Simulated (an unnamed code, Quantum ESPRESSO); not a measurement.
# TmGa3 (Pm-3m): zone-centre phonons, part 3 of 4

Wanted: the vibrations of TmGa3 (Pm-3m) at Γ, by two programs.

Quantum ESPRESSO 7.5; DFT PBEsol, scalar-relativistic, plane waves, PseudoDojo norm-conserving, 4f in core pseudopotentials.

So far, highest optical zone-centre mode (no LO-TO term) (cm⁻¹): step 6 (modes with the sum rule) 189.

**8. Check by a frozen phonon**

The atoms are moved along one mode, by 0.015 Å at most in any Cartesian component, and the restoring forces give its frequency without the response code: a check of the response kernel of this functional.

File frozen.in:

```
&CONTROL
  calculation = 'scf'
  prefix      = 'x'
  outdir      = './tmp'
  pseudo_dir  = './pseudo'
  tprnfor     = .true.
/
&SYSTEM
  ibrav       = 1
  celldm(1)   = 7.86920354
  nat         = 4
  ntyp        = 2
  ecutwfc     = 80.0
  input_dft   = 'pbesol'
  occupations = 'smearing'
  smearing    = 'mv'
  degauss     = 0.02
/
&ELECTRONS
  conv_thr         = 1.0d-11
  mixing_beta      = 0.7
  electron_maxstep = 100
/
ATOMIC_SPECIES
 Tm    168.9342  Tm.upf
 Ga     69.7230  Ga.upf
ATOMIC_POSITIONS crystal
 Tm    -0.001221792  -0.000808895   0.000203738
 Ga     0.003602130   0.499787585   0.500053600
 Ga     0.499679392   0.002384711   0.500053600
 Ga     0.499679392   0.499787585  -0.000601017
K_POINTS automatic
 10 10 10 0 0 0
```

Command:

```bash
$ OMP_NUM_THREADS=1 mpirun -n 4 pw.x -nk 4 -in frozen.in > frozen.out
```

The program printed:

```text
[banner, memory and clock lines left out]
Program PWSCF v.7.5

     IMPORTANT: XC functional enforced from input :
     Exchange-correlation= PBESOL
                           (   1   4  10   8   0   0   0)
     Any further DFT definition will be discarded
     Please, verify this is what you really want

     G-vector sticks info

     bravais-lattice index     =            1
     lattice parameter (alat)  =       7.8692  a.u.
     unit-cell volume          =     487.2954 (a.u.)^3
     number of atoms/cell      =            4
     number of atomic types    =            2
     number of electrons       =        50.00
     number of Kohn-Sham states=           30
     kinetic-energy cutoff     =      80.0000  Ry
     charge density cutoff     =     320.0000  Ry
     scf convergence threshold =      1.0E-11
     mixing beta               =       0.7000
     number of iterations used =            8  plain     mixing
     Exchange-correlation= PBESOL
                           (   1   4  10   8   0   0   0)

     celldm(1)=   7.869204  celldm(2)=   0.000000  celldm(3)=   0.000000
     celldm(4)=   0.000000  celldm(5)=   0.000000  celldm(6)=   0.000000

     crystal axes: (cart. coord. in units of alat)
               a(1) = (   1.000000   0.000000   0.000000 )
               a(2) = (   0.000000   1.000000   0.000000 )
               a(3) = (   0.000000   0.000000   1.000000 )

     reciprocal axes: (cart. coord. in units 2 pi/alat)
               b(1) = (  1.000000  0.000000  0.000000 )
               b(2) = (  0.000000  1.000000  0.000000 )
               b(3) = (  0.000000  0.000000  1.000000 )

     PseudoPot. # 1 for Tm read from file:
     ./pseudo/Tm.upf
     Pseudo is Norm-conserving + core correction, Zval = 11.0
     Using radial grid of 1946 points,  7 beta functions with:
                l(1) =   0
                l(2) =   0
                l(3) =   1
                l(4) =   1
                l(5) =   2
                l(6) =   2
                l(7) =   3

     PseudoPot. # 2 for Ga read from file:
     ./pseudo/Ga.upf
     Pseudo is Norm-conserving + core correction, Zval = 13.0
     Using radial grid of 1902 points,  6 beta functions with:
                l(1) =   0
                l(2) =   0
                l(3) =   1
                l(4) =   1
                l(5) =   2
                l(6) =   2

     atomic species   valence    mass     pseudopotential
     Tm               11.00   168.93420     Tm( 1.00)
     Ga               13.00    69.72300     Ga( 1.00)

     No symmetry found

   Cartesian axes

     site n.     atom                  positions (alat units)
         1        Tm     tau(   1) = (  -0.0012218  -0.0008089   0.0002037  )
         2        Ga     tau(   2) = (   0.0036021   0.4997876   0.5000536  )
         3        Ga     tau(   3) = (   0.4996794   0.0023847   0.5000536  )
         4        Ga     tau(   4) = (   0.4996794   0.4997876  -0.0006010  )

     number of k points=   504  Marzari-Vanderbilt smearing, width (Ry)=  0.0200

     Number of k-points >= 100: set verbosity='high' to print them.

     Dense  grid:    47089 G-vectors     FFT dimensions: (  45,  45,  45)

     Initial potential from superposition of free atoms

     starting charge      49.9888, renormalised to      50.0000
     Starting wfcs are   37 randomized atomic wfcs

     Self-consistent Calculation

     iteration #  1     ecut=    80.00 Ry     beta= 0.70
     Davidson diagonalization with overlap
     ethr =  1.00E-02,  avg # of iterations =  2.6

     Threshold (ethr) on eigenvalues was too large:
     Diagonalizing with lowered threshold

     Davidson diagonalization with overlap
     ethr =  1.24E-04,  avg # of iterations =  5.1

     total energy              =    -549.75692461 Ry
     estimated scf accuracy    <       0.06614883 Ry

     iteration #  2     ecut=    80.00 Ry     beta= 0.70
     Davidson diagonalization with overlap
     ethr =  1.32E-04,  avg # of iterations =  3.5

     total energy              =    -549.77384165 Ry
     estimated scf accuracy    <       0.01760480 Ry

     iteration #  3     ecut=    80.00 Ry     beta= 0.70
     Davidson diagonalization with overlap
     ethr =  3.52E-05,  avg # of iterations =  3.0

     total energy              =    -549.77782456 Ry
     estimated scf accuracy    <       0.00071394 Ry

     iteration #  4     ecut=    80.00 Ry     beta= 0.70
     Davidson diagonalization with overlap
     ethr =  1.43E-06,  avg # of iterations =  5.2

     total energy              =    -549.77801525 Ry
     estimated scf accuracy    <       0.00003014 Ry

     iteration #  5     ecut=    80.00 Ry     beta= 0.70
     Davidson diagonalization with overlap
     ethr =  6.03E-08,  avg # of iterations =  3.2

     total energy              =    -549.77801951 Ry
     estimated scf accuracy    <       0.00000104 Ry

     iteration #  6     ecut=    80.00 Ry     beta= 0.70
     Davidson diagonalization with overlap
     ethr =  2.08E-09,  avg # of iterations =  3.9

     total energy              =    -549.77801990 Ry
     estimated scf accuracy    <       0.00000021 Ry

     iteration #  7     ecut=    80.00 Ry     beta= 0.70
     Davidson diagonalization with overlap
     ethr =  4.17E-10,  avg # of iterations =  2.0

     total energy              =    -549.77801995 Ry
     estimated scf accuracy    <       0.00000002 Ry

     iteration #  8     ecut=    80.00 Ry     beta= 0.70
     Davidson diagonalization with overlap
     ethr =  4.61E-11,  avg # of iterations =  2.2

     total energy              =    -549.77801996 Ry
     estimated scf accuracy    <          7.0E-10 Ry

     iteration #  9     ecut=    80.00 Ry     beta= 0.70
     Davidson diagonalization with overlap
     ethr =  1.40E-12,  avg # of iterations =  3.7

     total energy              =    -549.77801996 Ry
     estimated scf accuracy    <          4.3E-11 Ry

     iteration # 10     ecut=    80.00 Ry     beta= 0.70
     Davidson diagonalization with overlap
     ethr =  1.00E-13,  avg # of iterations =  2.5

     End of self-consistent calculation

     Number of k-points >= 100: set verbosity='high' to print the bands.

     the Fermi energy is    13.0091 ev

!    total energy              =    -549.77801996 Ry
     estimated scf accuracy    <          7.5E-12 Ry
     smearing contrib. (-TS)   =      -0.00000620 Ry
     internal energy E=F+TS    =    -549.77801376 Ry

     The total energy is F=E-TS. E is the sum of the following terms:
     one-electron contribution =    -163.71016298 Ry
     hartree contribution      =     126.48128228 Ry
     xc contribution           =    -147.54941423 Ry
     ewald contribution        =    -364.99971882 Ry

     convergence has been achieved in  10 iterations

     Forces acting on atoms (cartesian axes, Ry/au):

     atom    1 type  1   force =     0.00116886    0.00077341   -0.00019462
     atom    2 type  2   force =    -0.00142227    0.00008475   -0.00002146
     atom    3 type  2   force =     0.00012706   -0.00094179   -0.00002133
     atom    4 type  2   force =     0.00012634    0.00008363    0.00023741

     Total force =     0.002240     Total SCF correction =     0.000013

     XML data file, charge density, pseudopotentials, collected wavefunctions
```

Numbers from this step:

* frequency from the forces: 97.5 cm⁻¹
* frequency from linear response: 97.5 cm⁻¹

The forces give 97.5 cm⁻¹ against 97.5 cm⁻¹ from linear response after the sum rule.

**9. Sum rules set otherwise (asr no)**

Without the rule the raw error of the acoustic modes shows.

File dynmat.in:

```
&INPUT
  fildyn = 'g.dyn'
  asr    = 'no'
  fileig = 'dynmat.eig'
/
```

Command:

```bash
$ dynmat.x -in dynmat.in > dynmat.out
```

The program printed:

```text
[banner, memory and clock lines left out]
Program DYNMAT v.7.5

     Reading Dynamical Matrix from file g.dyn
     ...Force constants read
     ...epsilon and Z* not read (not found on file)
     A direction for q was not specified:TO-LO splitting will be absent

     Polarizability (A^3 units)
     multiply by 1.000000 for Clausius-Mossotti correction
         0.000000    0.000000    0.000000
         0.000000    0.000000    0.000000
         0.000000    0.000000    0.000000

     IR activities are in (D/A)^2/amu units

# mode   [cm-1]    [THz]      IR
    1      0.97    0.0291    0.0000
    2      0.97    0.0291    0.0000
    3      0.97    0.0291    0.0000
    4     97.49    2.9227    0.0000
    5     97.49    2.9227    0.0000
    6     97.49    2.9227    0.0000
    7    136.89    4.1038    0.0000
    8    136.89    4.1038    0.0000
    9    136.89    4.1038    0.0000
   10    188.81    5.6604    0.0000
   11    188.81    5.6604    0.0000
   12    188.81    5.6604    0.0000

[end of the log left out, with the tail of the file of modes that dynmat.x writes under the same name]
```

Numbers from this step:

| Property | Result |
| --- | --- |
| lowest optical zone-centre mode | 97.49 cm⁻¹ |

Zone-centre frequencies as printed; negative means imaginary. Modes:

| mode | frequency (cm⁻¹) |
| --- | --- |
| 1 | 0.97 |
| 2 | 0.97 |
| 3 | 0.97 |
| 4 | 97.49 |
| 5 | 97.49 |
| 6 | 97.49 |
| 7 | 136.9 |
| 8 | 136.9 |
| 9 | 136.9 |
| 10 | 188.8 |
| 11 | 188.8 |
| 12 | 188.8 |

Against the first rule no mode moves by more than 1.0 cm⁻¹.

**10. Sum rules set otherwise: a sum rule for molecules or wires on a crystal**

This rule also removes rotations, which suits wires and not a crystal; it is tried to see the harm.

File dynmat.in:

```
&INPUT
  fildyn = 'g.dyn'
  asr    = 'one-dim'
  fileig = 'dynmat.eig'
/
```

Command:

```bash
$ dynmat.x -in dynmat.in > dynmat.out
```

The program printed:

```text
[banner, memory and clock lines left out]
Program DYNMAT v.7.5

     Reading Dynamical Matrix from file g.dyn
     ...Force constants read
     ...epsilon and Z* not read (not found on file)
asr rotation axis in 1D system=    3
     Acoustic Sum Rule: || Z*(ASR) - Z*(orig)|| =    0.000000E+00
     Acoustic Sum Rule: ||dyn(ASR) - dyn(orig)||=    1.408365E-01
     A direction for q was not specified:TO-LO splitting will be absent

     Polarizability (A^3 units)
     multiply by 1.000000 for Clausius-Mossotti correction
         0.000000    0.000000    0.000000
         0.000000    0.000000    0.000000
         0.000000    0.000000    0.000000

     IR activities are in (D/A)^2/amu units

# mode   [cm-1]    [THz]      IR
    1     -0.00   -0.0000    0.0000
    2      0.00    0.0000    0.0000
    3      0.00    0.0000    0.0000
    4      0.00    0.0000    0.0000
    5     97.49    2.9228    0.0000
    6     97.49    2.9228    0.0000
    7    116.35    3.4880    0.0000
    8    136.89    4.1038    0.0000
    9    136.89    4.1038    0.0000
   10    188.78    5.6596    0.0000
   11    188.78    5.6596    0.0000
   12    193.59    5.8038    0.0000

[end of the log left out, with the tail of the file of modes that dynmat.x writes under the same name]
```

The program raised no error, yet the settings are not those of a careful run.

The fault: a sum rule for molecules or wires on a crystal; 1 optical mode is projected out to zero frequency, as if it were a rotation.

For a crystal the rule has to be 'simple' or 'crystal'.

Zone-centre frequencies as printed; negative means imaginary. Modes:

| mode | frequency (cm⁻¹) |
| --- | --- |
| 1 | 0 |
| 2 | 0 |
| 3 | 0 |
| 4 | 0 |
| 5 | 97.49 |
| 6 | 97.49 |
| 7 | 116.3 |
| 8 | 136.9 |
| 9 | 136.9 |
| 10 | 188.8 |
| 11 | 188.8 |
| 12 | 193.6 |

[end of part 3 of 4]

[Host names and launcher messages were left out of these logs when they were recorded.]

[Logs are printed without paths, hosts, clocks, repeated set-up lines and the standing remarks that a program may print on its own settings, such as how far it seeks lower states.]

[Hosts, paths, dates, database ids (printed as entryN), source tags and the programs' standing remarks are cut or masked in the printed files.]
